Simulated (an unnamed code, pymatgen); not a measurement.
## What does LiMn2 look like in a diffractometer?

Space group Fd-3m (no. 227, origin choice 1), a = 6.5463 Å.

```
site  atom    x    y    z
 16c    Mn  3/8  1/8  3/8
  8b    Li  1/4  3/4  1/4
```

The structure is made up (other elements in a known structure type) and was relaxed with DFT (PBEsol) in that symmetry; it need not be stable.

Predict the lines for X-rays of λ = 0.6887 Å, 1° to 50° (lines of intensity 0.1 or more), with isotropic B of 0.97 Å² (Mn) and 1.85 Å² (Li).

```
2θ (°)   d (Å)      I       hkl
10.455  3.7795  100.0       111
17.113  2.3145    0.3       220
20.095  1.9738   60.4       311
20.998  1.8898   61.7       222
24.293  1.6366   25.5       400
26.510  1.5018   17.8       331
31.725  1.2598   14.9  511, 333
34.622  1.1572   14.8       440
36.263  1.1065    9.9       531
40.356  0.9983    3.7       533
40.843  0.9869   12.6       622
42.746  0.9449    3.1       444
44.129  0.9167    3.9  551, 711
47.662  0.8523    4.6  731, 553
49.772  0.8183    1.2       800
```

The strongest lines are 111 at 10.46°, 222 at 21.00° and 311 at 20.09°. Calculated with pymatgen: kinematic powder X-ray diffraction, neutral independent atoms without anomalous dispersion, Lorentz-polarisation factor of an unpolarised beam without monochromator.

Intensity goes as |F|² × multiplicity × Lorentz-polarisation factor, with F = Σ f exp(−B s²) × Σ exp 2πi(hx + ky + lz) over the elements, s = sin θ/λ (f in electrons):

| hkl | s (Å⁻¹) | Mn: f·T × phase sum | Li: f·T × phase sum | abs F | m | LP | I |
| --- | --- | --- | --- | --- | --- | --- | --- |
| 111 | 0.132 | 21.06 × (5.66-5.66i) | 1.93 × (-4.00+4.00i) | 157.5 | 8 | 238.0 | 100.0 |
| 800 | 0.611 | 6.25 × (16.00) | 0.39 × (8.00) | 103.0 | 6 | 8.8 | 1.2 |
| 220 | 0.216 | 17.66 × (0.00) | 1.55 × (8.00) | 12.4 | 12 | 87.4 | 0.3 |

For 111, |F| is 45 % of what all atoms in phase would give; for 220 it is 4 %.

Give the powder pattern for neutrons of λ = 1.594 Å, 2θ from 5° to 150° (lines of intensity 1 or more; no thermal factor).

| 2θ (°) | d (Å) | I | hkl |
| --- | --- | --- | --- |
| 24.347 | 3.7795 | 17.5 | 111 |
| 40.285 | 2.3145 | 6.5 | 220 |
| 47.631 | 1.9738 | 69.2 | 311 |
| 49.890 | 1.8898 | 46.1 | 222 |
| 58.286 | 1.6366 | 15.0 | 400 |
| 64.104 | 1.5018 | 9.6 | 331 |
| 73.231 | 1.3363 | 5.1 | 422 |
| 78.487 | 1.2598 | 44.4 | 511, 333 |
| 87.056 | 1.1572 | 51.1 | 440 |
| 92.153 | 1.1065 | 12.7 | 531 |
| 100.708 | 1.0351 | 3.8 | 620 |
| 105.946 | 0.9983 | 26.9 | 533 |
| 107.721 | 0.9869 | 58.0 | 622 |
| 115.021 | 0.9449 | 10.8 | 444 |
| 120.790 | 0.9167 | 12.2 | 711, 551 |
| 131.309 | 0.8748 | 8.5 | 642 |
| 138.508 | 0.8523 | 100.0 | 731, 553 |

The strongest lines are 731+553 at 138.51°, 311 at 47.63° and 622 at 107.72°. These are simulated lines (pymatgen; kinematic powder neutron diffraction, constant wavelength, bound coherent scattering lengths of natural elements, Lorentz factor 1/(sin² θ cos θ), nuclear scattering alone).

Scattering powers: Mn Z = 25, b = -3.73 fm and Li Z = 3, b = -1.9 fm. Mn and Li scatter neutrons with a negative length.

What the underlying runs cost (LiMn2), all on 4 threads of Arm Neoverse V2, shared host:

| program | run | level | atoms | k-mesh | cutoff | wall time |
| --- | --- | --- | --- | --- | --- | --- |
| pymatgen | X-ray powder pattern | – | – | – | – | 1.5 s |
| pymatgen | neutron powder pattern | – | – | – | – | 1.2 s |
| unnamed code | cell relaxation | PBEsol, spin-polarised | 6 | 7×7×7 | 420 eV | 18 s |

[Logs are printed without paths, hosts, clocks, repeated set-up lines and the standing remarks that a program may print on its own settings, such as how far it seeks lower states.]

[A formula made up here can match a known compound.]
